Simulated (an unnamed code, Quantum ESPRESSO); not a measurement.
# The work function of Na(110), 5 layers, one monolayer of Ga on hollow sites, level by level, part 2 of 7

Aim: the work function of each face of Na(110), 5 layers, one monolayer of Ga on hollow sites, and how it moves with functional, pseudopotentials and boundary condition.

Quantum ESPRESSO 7.5; plane-wave DFT, PBE, GBRV ultrasoft pseudopotentials; geometry and cross-check by the unnamed code with PAW datasets.

So far. Step 2 (Relaxation with the unnamed code): The relaxation lowers the energy by 13 meV an atom. Held were the atoms numbered 1, 2 and 3; the forces quoted are those on the free ones.

## (3) Ground state

A dipole correction (tefield, dipfield, eamp = 0) lets each face keep its own vacuum level; its ramp sits in the vacuum at emaxpos, and symmetry is switched off.

Level of this step: plane-wave DFT, PBE, GBRV ultrasoft pseudopotentials (Quantum ESPRESSO 7.5).

File scf.in:

```
&control
  prefix = 'scf'
  outdir = './out'
  pseudo_dir = './pseudo'
  calculation = 'scf'
  tprnfor = .true.
  tefield = .true.
  dipfield = .true.
/
&system
  ibrav = 0
  nat = 6
  ntyp = 2
  ecutwfc = 40
  ecutrho = 200
  occupations = 'smearing'
  smearing = 'mv'
  degauss = 0.02
  edir = 3
  emaxpos = 0.97
  eopreg = 0.04
  eamp = 0.0
/
&electrons
  conv_thr = 1e-07
  mixing_beta = 0.4
  electron_maxstep = 120
  mixing_mode = 'local-TF'
/
ATOMIC_SPECIES
  Na  22.9898  na_pbe_v1.5.uspp.F.UPF
  Ga  69.7230  ga_pbe_v1.4.uspp.F.UPF
CELL_PARAMETERS angstrom
  2.99106168440000 -2.11500000000000 0.00000000000000
  2.99106168440000 2.11500000000000 0.00000000000000
  0.00000000000000 0.00000000000000 30.96424673770000
ATOMIC_POSITIONS crystal
  Na  0.000000000000 0.000000000000 0.268051087100
  Na  0.500000000000 0.500000000000 0.364648356500
  Na  0.000000000000 0.000000000000 0.461245626000
  Na  0.485208392528 0.485208392528 0.556859675063
  Na  -0.031943388311 -0.031943388311 0.653586336998
  Ga  0.409922980898 0.409922980898 0.728716257754
K_POINTS automatic
  8 8 1 0 0 0
```

Started as:

```
$ OMP_NUM_THREADS=1 mpirun -n 4 pw.x -nk 4 -in scf.in > scf.out
```

Log:

```text
Program PWSCF v.7.5 starts
[citation notice left out]

     Parallel version (MPI & OpenMP), running on       4 processor cores
     Number of MPI processes:                 4
     Threads/MPI process:                     1

     MPI processes distributed on     1 nodes
[...]
Current dimensions of program PWSCF are:
     Max number of different atomic species (ntypx) = 10
     Max number of k-points (npk) =  40000
     Max angular momentum in pseudopotentials (lmaxx) =  4
     Presently no symmetry can be used with electric field

     K-points division:     npool     =       4
     Subspace diagonalization in iterative solution of the eigenvalue problem:
     a serial algorithm will be used

     G-vector sticks info
     --------------------
     sticks:   dense  smooth     PW     G-vecs:    dense   smooth      PW
     Sum         713     571    173               126247    90165   15447

     Using Slab Decomposition

     bravais-lattice index     =            0
     lattice parameter (alat)  =       6.9226  a.u.
     unit-cell volume          =    2643.7651 (a.u.)^3
     number of atoms/cell      =            6
     number of atomic types    =            2
     number of electrons       =        64.00
     number of Kohn-Sham states=           38
     kinetic-energy cutoff     =      40.0000  Ry
     charge density cutoff     =     200.0000  Ry
     scf convergence threshold =      1.0E-07
     mixing beta               =       0.4000
     number of iterations used =            8  local-TF  mixing
     Exchange-correlation=  SLA  PW   PBX  PBC
                           (   1   4   3   4   0   0   0)

     celldm(1)=   6.922610  celldm(2)=   0.000000  celldm(3)=   0.000000
     celldm(4)=   0.000000  celldm(5)=   0.000000  celldm(6)=   0.000000

     crystal axes: (cart. coord. in units of alat)
               a(1) = (   0.816497  -0.577350   0.000000 )
               a(2) = (   0.816497   0.577350   0.000000 )
               a(3) = (   0.000000   0.000000   8.452584 )

     reciprocal axes: (cart. coord. in units 2 pi/alat)
               b(1) = (  0.612372 -0.866025  0.000000 )
               b(2) = (  0.612372  0.866025 -0.000000 )
               b(3) = ( -0.000000  0.000000  0.118307 )

     PseudoPot. # 1 for Na read from file:
     ./pseudo/na_pbe_v1.5.uspp.F.UPF
     Pseudo is Ultrasoft, Zval =  9.0
     Generated by new atomic code, or converted to UPF format
     Using radial grid of  819 points,  5 beta functions with:
                l(1) =   0
                l(2) =   0
                l(3) =   1
                l(4) =   1
                l(5) =   2
     Q(r) pseudized with  8 coefficients,  rinner =    1.250   1.250   1.250
                                                       1.250   1.250

     PseudoPot. # 2 for Ga read from file:
     ./pseudo/ga_pbe_v1.4.uspp.F.UPF
     Pseudo is Ultrasoft + core correction, Zval = 19.0
     Generated by new atomic code, or converted to UPF format
     Using radial grid of  871 points,  6 beta functions with:
                l(1) =   0
                l(2) =   0
                l(3) =   1
                l(4) =   1
                l(5) =   2
                l(6) =   2
     Q(r) pseudized with  8 coefficients,  rinner =    1.250   1.250   1.250
                                                       1.250   1.250

     atomic species   valence    mass     pseudopotential
     Na                9.00    22.98980     Na( 1.00)
     Ga               19.00    69.72300     Ga( 1.00)

     No symmetry found

   Cartesian axes

     site n.     atom                  positions (alat units)
         1        Na     tau(   1) = (   0.0000000   0.0000000   2.2657245  )
         2        Na     tau(   2) = (   0.8164966   0.0000000   3.0822210  )
         3        Na     tau(   3) = (   0.0000000   0.0000000   3.8987176  )
         4        Na     tau(   4) = (   0.7923420   0.0000000   4.7069035  )
         5        Na     tau(   5) = (  -0.0521633  -0.0000000   5.5244937  )
         6        Ga     tau(   6) = (   0.6694014   0.0000000   6.1595357  )

     number of k points=    34  Marzari-Vanderbilt smearing, width (Ry)=  0.0200
                       cart. coord. in units 2pi/alat
        k(    1) = (   0.0000000   0.0000000   0.0000000), wk =   0.0312500
        k(    2) = (   0.0765466   0.1082532   0.0000000), wk =   0.0625000
        k(    3) = (   0.1530931   0.2165064   0.0000000), wk =   0.0625000
        k(    4) = (   0.2296397   0.3247595   0.0000000), wk =   0.0625000
        k(    5) = (  -0.3061862  -0.4330127   0.0000000), wk =   0.0312500
        k(    6) = (   0.0765466  -0.1082532   0.0000000), wk =   0.0625000
        k(    7) = (   0.1530931   0.0000000   0.0000000), wk =   0.0625000
        k(    8) = (   0.2296397   0.1082532   0.0000000), wk =   0.0625000
        k(    9) = (   0.3061862   0.2165064   0.0000000), wk =   0.0625000
        k(   10) = (  -0.2296397  -0.5412659   0.0000000), wk =   0.0625000
[...]
k(   34) = (  -0.6123724   0.0000000   0.0000000), wk =   0.0312500

     Dense  grid:   126247 G-vectors     FFT dimensions: (  32,  32, 270)

     Smooth grid:    90165 G-vectors     FFT dimensions: (  27,  27, 240)

     Initial potential from superposition of free atoms

     starting charge      62.9685, renormalised to      64.0000

     negative rho (up, down):  1.966E-03 0.000E+00

     Adding external electric field

     Computed dipole along edir(3) :
        Dipole               11.0513 Ry au,         28.0897 Debye
        Dipole field          0.0525 Ry au,

        Potential amp.       -5.9015 Ry
        Total length         56.1734 bohr

     Starting wfcs are   37 randomized atomic wfcs +    1 random wfcs

     Self-consistent Calculation

     iteration #  1     ecut=    40.00 Ry     beta= 0.40
     Davidson diagonalization with overlap
     c_bands:  1 eigenvalues not converged
     ethr =  1.00E-02,  avg # of iterations = 18.7

     negative rho (up, down):  2.009E+00 0.000E+00

     Adding external electric field

     Computed dipole along edir(3) :
        Dipole              -65.5289 Ry au,       -166.5578 Debye
        Dipole field         -0.3115 Ry au,

        Potential amp.       34.9929 Ry
        Total length         56.1734 bohr

[...]
total energy              =    -891.99425846 Ry
     estimated scf accuracy    <       0.00459650 Ry

     iteration # 41     ecut=    40.00 Ry     beta= 0.40
[...]
negative rho (up, down):  5.200E-05 0.000E+00

[...]
Dipole               -0.1436 Ry au,         -0.3649 Debye
[...]
total energy              =    -891.99442390 Ry
     estimated scf accuracy    <       0.00059104 Ry

     iteration # 42     ecut=    40.00 Ry     beta= 0.40
[...]
negative rho (up, down):  4.165E-04 0.000E+00

[...]
Dipole               -0.1363 Ry au,         -0.3463 Debye
[...]
total energy              =    -891.99446946 Ry
     estimated scf accuracy    <       0.00036645 Ry

     iteration # 43     ecut=    40.00 Ry     beta= 0.40
[...]
negative rho (up, down):  2.732E-04 0.000E+00

[...]
Dipole               -0.1330 Ry au,         -0.3381 Debye
[...]
total energy              =    -891.99448473 Ry
     estimated scf accuracy    <       0.00008217 Ry

     iteration # 44     ecut=    40.00 Ry     beta= 0.40
[...]
negative rho (up, down):  2.677E-04 0.000E+00

[...]
Dipole               -0.1335 Ry au,         -0.3394 Debye
[...]
total energy              =    -891.99449004 Ry
     estimated scf accuracy    <       0.00007604 Ry

     iteration # 45     ecut=    40.00 Ry     beta= 0.40
[...]
negative rho (up, down):  1.247E-04 0.000E+00

[...]
Dipole               -0.1343 Ry au,         -0.3415 Debye
[...]
total energy              =    -891.99448912 Ry
     estimated scf accuracy    <       0.00001899 Ry

     iteration # 46     ecut=    40.00 Ry     beta= 0.40
[...]
negative rho (up, down):  1.519E-04 0.000E+00

[...]
Dipole               -0.1337 Ry au,         -0.3398 Debye
[...]
total energy              =    -891.99448980 Ry
     estimated scf accuracy    <       0.00000775 Ry

     iteration # 47     ecut=    40.00 Ry     beta= 0.40
[...]
negative rho (up, down):  1.482E-04 0.000E+00

[...]
Dipole               -0.1334 Ry au,         -0.3390 Debye
[...]
total energy              =    -891.99448997 Ry
     estimated scf accuracy    <       0.00000017 Ry

     iteration # 48     ecut=    40.00 Ry     beta= 0.40
[...]
negative rho (up, down):  1.433E-04 0.000E+00

[...]
Dipole               -0.1324 Ry au,         -0.3366 Debye
[...]
End of self-consistent calculation

          k = 0.0000 0.0000 0.0000 ( 11199 PWs)   bands (ev):

   -95.0537 -95.0277 -95.0039 -53.5150 -53.3369 -53.3289 -53.2844 -53.0051
   -25.4459 -25.4194 -25.4180 -25.2617 -25.2506 -25.2497 -25.2434 -25.2423
   -25.2363 -25.2046 -25.1968 -25.1909 -24.9316 -24.9254 -24.9090 -15.3763
   -15.3605 -15.3382 -15.3316 -15.3095  -6.8936  -3.3844  -2.9663  -2.3000
    -1.5019  -0.5761   0.3441   1.6983   2.4605   3.2035

          k = 0.0765 0.1083 0.0000 ( 11228 PWs)   bands (ev):

   -95.0537 -95.0278 -95.0039 -53.5149 -53.3368 -53.3288 -53.2842 -53.0050
   -25.4455 -25.4223 -25.4187 -25.2611 -25.2520 -25.2501 -25.2450 -25.2444
   -25.2378 -25.2044 -25.1988 -25.1924 -24.9312 -24.9272 -24.9109 -15.3744
   -15.3615 -15.3353 -15.3328 -15.3094  -6.7299  -3.1820  -2.7660  -2.1035
    -1.3101  -0.3890   0.5247   1.8838   2.6359   2.9674

          k = 0.1531 0.2165 0.0000 ( 11261 PWs)   bands (ev):

   -95.0537 -95.0279 -95.0040 -53.5146 -53.3365 -53.3285 -53.2839 -53.0047
   -25.4446 -25.4307 -25.4190 -25.2600 -25.2592 -25.2519 -25.2491 -25.2464
   -25.2392 -25.2057 -25.2039 -25.1938 -24.9333 -24.9300 -24.9139 -15.3706
   -15.3643 -15.3354 -15.3297 -15.3066  -6.2616  -2.5796  -2.1710  -1.5226
    -0.7470   0.1583   0.8575   1.0784   2.4118   3.1967

          k = 0.2296 0.3248 0.0000 ( 11259 PWs)   bands (ev):

   -95.0537 -95.0280 -95.0040 -53.5142 -53.3362 -53.3282 -53.2836 -53.0044
   -25.4436 -25.4391 -25.4192 -25.2677 -25.2602 -25.2586 -25.2482 -25.2470
   -25.2398 -25.2134 -25.2035 -25.1942 -24.9406 -24.9291 -24.9156 -15.3681
   -15.3671 -15.3375 -15.3276 -15.2997  -5.6058  -1.5956  -1.2316  -0.8843
    -0.5168   0.1387   0.9431   1.5730   1.9353   1.9818

          k =-0.3062-0.4330 0.0000 ( 11270 PWs)   bands (ev):

   -95.0536 -95.0281 -95.0040 -53.5141 -53.3360 -53.3280 -53.2835 -53.0042
   -25.4432 -25.4426 -25.4193 -25.2712 -25.2636 -25.2583 -25.2477 -25.2473
   -25.2400 -25.2166 -25.2034 -25.1943 -24.9438 -24.9287 -24.9161 -15.3691
   -15.3664 -15.3383 -15.3275 -15.2959  -5.2098  -1.6616  -0.2512  -0.2274
     0.0494   0.1631   0.4264   1.1066   1.3198   1.9441

          k = 0.0765-0.1083 0.0000 ( 11228 PWs)   bands (ev):

   -95.0537 -95.0278 -95.0039 -53.5149 -53.3368 -53.3288 -53.2842 -53.0050
   -25.4455 -25.4223 -25.4187 -25.2611 -25.2520 -25.2501 -25.2450 -25.2444
   -25.2378 -25.2044 -25.1988 -25.1924 -24.9312 -24.9272 -24.9109 -15.3744
   -15.3615 -15.3353 -15.3328 -15.3094  -6.7299  -3.1820  -2.7660  -2.1035
    -1.3101  -0.3890   0.5247   1.8838   2.6359   2.9674

[...]
the Fermi energy is    -0.2766 ev

!    total energy              =    -891.99448996 Ry
     estimated scf accuracy    <       0.00000003 Ry
     smearing contrib. (-TS)   =       0.00016348 Ry
     internal energy E=F+TS    =    -891.99465344 Ry

     The total energy is F=E-TS. E is the sum of the following terms:
     one-electron contribution =   -2955.03575745 Ry
     hartree contribution      =    1475.83128611 Ry
     xc contribution           =    -119.84542667 Ry
     ewald contribution        =     707.05516121 Ry
     electric field correction =       0.00008335 Ry

     convergence has been achieved in  48 iterations

     negative rho (up, down):  1.433E-04 0.000E+00

     Forces acting on atoms (cartesian axes, Ry/au):

     atom    1 type  1   force =    -0.00000030    0.00000002    0.00085014
     atom    2 type  1   force =    -0.00000377   -0.00000032   -0.00009619
     atom    3 type  1   force =    -0.00005757    0.00000013   -0.00068297
     atom    4 type  1   force =     0.00000387    0.00000009    0.00005243
     atom    5 type  1   force =     0.00005217    0.00000031    0.00000402
     atom    6 type  2   force =     0.00000559   -0.00000023   -0.00012742

     Total force =     0.001106     Total SCF correction =     0.000635
     SCF correction compared to forces is large: reduce conv_thr to get better values

[...]
=------------------------------------------------------------------------------=
   JOB DONE.
=------------------------------------------------------------------------------=
[key lines of the parts left out:]
Dipole field         -0.0006 Ry au,
```

This step gave:

* free energy: -12136.2033 eV
* Fermi energy: -0.2766 eV
* dipole along the normal: -0.07008 e·Å

The run needed 48 iterations to bring the estimated error under 1e-07 Ry; the largest force on any atom, held or free, is 0.02 eV/Å.

## (4) Electrostatic potential

The vacuum level is read from the electrostatic potential (plot_num = 11), averaged over planes.

File pot.in:

```
&inputpp
  prefix = 'scf'
  outdir = './out'
  filplot = 'pot.dat'
  plot_num = 11
/
```

Started as:

```
$ OMP_NUM_THREADS=1 mpirun -n 4 pp.x -in pot.in > pot.out
```

Log:

```text
[banner, memory and clock lines left out]
Program POST-PROC v.7.5 starts

          URL

     ./out/scf.save/

     IMPORTANT: XC functional enforced from input :
     Exchange-correlation= PBE
                           (   1   4   3   4   0   0   0)
     Any further DFT definition will be discarded
     Please, verify this is what you really want

     negative rho (up, down):  1.433E-04 0.000E+00

     Adding external electric field

     Computed dipole along edir(3) :
        Dipole               -0.1324 Ry au,         -0.3366 Debye
        Dipole field         -0.0006 Ry au,

        Potential amp.        0.0707 Ry
        Total length         56.1734 bohr

     Calling punch_plot, plot_num =  11

     Adding external electric field

     Computed dipole along edir(3) :
        Dipole               -0.1324 Ry au,         -0.3366 Debye
        Dipole field         -0.0006 Ry au,

        Potential amp.        0.0707 Ry
        Total length         56.1734 bohr

     Writing data to file  pot.dat
     Message from routine chdens:
     namelist plot not found or invalid, exiting
```

Read from the output:

| Quantity | Value |
| --- | --- |
| work function of the upper face | 3.859 eV |
| slope of the potential above | 2.44e-4 eV/Å |
| upper vacuum line continued to the top atoms, over the Fermi level | 3.858 eV |
| work function of the lower face | 2.857 eV |
| slope of the potential below | -0.001272 eV/Å |
| lower vacuum line continued to the bottom atoms, over the Fermi level | 2.849 eV |

The potential energy, planar mean oscillates, so the rows of the table below give means over windows of 2.98 Å about each position, cut where the curve ends. Its maxima inside the range that stand out by 2 % of the span (Å: eV): 8.3: 23.4, 9.7: 1.84, 11.2: 23.5, 12.7: 1.85, 14.3: 23.5, 15.7: 1.79, 17.2: 23.5, 18.8: 1.79, 20.2: 23.7, 28.7: 3.86. Its minima: 7.5: 0.329, 9.1: 0.585, 10.6: 0.589, 12.0: 0.588, 13.5: 0.609, 15.0: 0.631, 16.4: 0.641, 18.0: 0.474, 19.5: 0.716, 22.6: -7.10.

Electrostatic potential energy of an electron, with the sawtooth; zero at the Fermi level. Table of potential energy, planar mean by z; means over each step:

z (Å), potential energy, planar mean (eV) and a bar from the least value:
```
     1.49        2.9 ###############
     4.47        2.8 ###############
     7.45        7.4 ##############################
    10.43        7.2 #############################
    13.41        7.2 ##############################
    16.39        7.2 #############################
    19.37        7.3 ##############################
    22.35       -1.7 
    25.33        3.7 ##################
    28.31        3.9 ##################
```

Electrostatic potential energy in the ca plane at fractional y = 0.000, with atoms of Na within 0.2 Å of it. With pseudopotentials it is smooth inside the atoms' cores, unlike the true potential.

Ten even steps from '0' (-3 eV) to '9' (194 eV), each cell a mean:
```
06993000000000000399810000000000000000000000
01320000000000000057300000000000000000000000
00000000000000000000000000000000000000000000
00000000000000000000000000000000000000000000
00000000000000000000000000000000000000000000
00000000000000000000000000000000000000000000
00000000000000000000000000000000000000000000
00100000000000000000000000000000000000000000
04871000000000000035200000000000000000000000
18994000000000000299710000000000000000000000
```
Columns run along c (16.0 Å, from fractional 0.43 to 0.95 of the cell; values clipped at the 3rd and 97th percentile), rows up along a (3.7 Å). Atoms in or near the plane, at fractional coordinates: Na at (0.46, 0.00), Na at (0.65, 0.97).

The vacuum is flat to 1.3 meV/Å, so its level is well defined. Inside the slab the curve depends on the local part of the pseudopotentials; only the vacuum level has a meaning of its own.

## (5) Planar and running averages

A running mean over one period damps the atomic wiggles and leaves the mean of this pseudopotential's potential.

File avg.in:

```
1
pot.dat
1.0
414
3
5.6522874054
```

Started as:

```
$ OMP_NUM_THREADS=1 average.x < avg.in > avg.out
```

Log:

```text
[banner, memory and clock lines left out]
Program AVERAGE v.7.5 starts

          URL

     Reading header from file  pot.dat
     Reading data from file  pot.dat
     Output written to file avg.dat

[...]
```

Numbers from this step:

| Property | Result |
| --- | --- |
| average.x's running mean inside the slab, on the run's own zero | 6.935 eV |
| mean potential by an exact Fourier window inside the slab, on the run's own zero | 6.935 eV |

The potential energy (planar mean) oscillates, so the rows of the table below give means over windows of 2.99 Å about each position, cut where the curve ends. Its maxima inside the range that stand out by 2 % of the span (Å: eV): 8.3: 23.6, 9.8: 1.84, 11.3: 23.6, 12.8: 1.86, 14.3: 23.7, 15.8: 1.79, 17.3: 23.6, 18.7: 1.79, 20.3: 23.9, 30.0: 3.86. Its minima: 7.5: 0.245, 9.0: 0.621, 10.5: 0.532, 12.0: 0.588, 13.5: 0.597, 15.0: 0.581, 16.5: 0.506, 18.0: 0.448, 19.4: 0.598, 22.6: -7.10.

Electrostatic potential energy of an electron, with the sawtooth; zero at the Fermi level; window 2.9911 Å. Potential energy against z; means over each step:

```
z (Å)  planar mean (eV)  running mean (eV)
 1.50              2.87               2.94
 4.49              2.81               2.75
 7.48              7.39               5.86
10.46              7.20               7.19
13.46              7.22               7.21
16.45              7.19               7.24
19.44              7.30               7.13
22.43             -1.69              0.418
25.42              3.72               3.30
28.41              3.86               3.82
```

Where the running mean is not flat inside, average.x's window, rounded to the grid, doesn't match the spacings there.

(Part 2 of 7 ends here.)

[Logs are printed without paths, hosts, clocks, repeated set-up lines and the standing remarks that a program may print on its own settings, such as how far it seeks lower states.]

[Hosts, paths, dates, database ids (printed as entryN), source tags and the programs' standing remarks are cut or masked in the printed files.]

[Maps of the electrostatic potential energy from the unnamed code leave out the sawtooth potential of an applied field or a dipole correction, so their vacuum need not be flat; planar profiles and work functions include it.]
